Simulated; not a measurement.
Entries from a set of simulations; values are calculated unless marked as measured.

```json
{"subject": "(InP)2(CuI)2 [001] superlattice, started as zinc blende: from the cell to its phonons", "lattice_ang": [[2.9409, 2.9409, 0.0], [-2.9356, 2.9356, -0.0], [0.0, 0.0, 11.81]], "atoms": [["Cu", 1.0, 1.0, 0.4581], ["Cu", 0.5, 0.5, 0.7258], ["I", 0.5, 0.0, 0.6097], ["I", 1.0, 0.5, 0.8562], ["In", 0.0, 1.0, 0.0339], ["In", 0.5, 0.5, 0.279], ["P", 0.5, 0.0, 0.1436], ["P", 1.0, 0.5, 0.3939]], "method": "DFT LDA, scalar-relativistic, plane waves, PAW", "program": "unnamed code", "settings_of_one_run": "cutoff 420 eV, 8×8×4 k-mesh, Methfessel-Paxton occupations, smearing width 0.2 eV", "cost": "4 runs, 39 min in all on 4 threads of Arm Neoverse N1, shared host (the runs of this entry)", "notes": "The structure was built from a prototype and need not be the compound’s stable phase. With no gap, or one that is small against the smearing, the frequencies hang on the k mesh and the smearing, most of all near Kohn anomalies. A semilocal functional can close a gap that the real compound would have, so the metallic treatment may be an artefact of the level. Spin-orbit coupling is left out, which can matter for the heavy elements here. The starting cell was built on a prototype and not taken from a measurement, so the phase need not exist. These are harmonic frequencies at zero temperature: anharmonic shifts, linewidths and thermal expansion are left out.", "results": {"space_group_after_relaxation_within_0p01_a": "Pmm2", "volume_per_atom": "25.5 Å³", "electronic_character": "no gap on this mesh", "highest_optical_mode_at_the_zone_centre_no_lo_to_term": "380 cm⁻¹", "lowest_optical_zone_centre_mode": "26.7 cm⁻¹", "imaginary_modes_at_gamma_the_only_wavevector_solved": "none"}}
```

[Logs are printed without paths, hosts, clocks, repeated set-up lines and the standing remarks that a program may print on its own settings, such as how far it seeks lower states.]

[Hosts, paths, dates, database ids (printed as entryN), source tags and the programs' standing remarks are cut or masked in the printed files.]
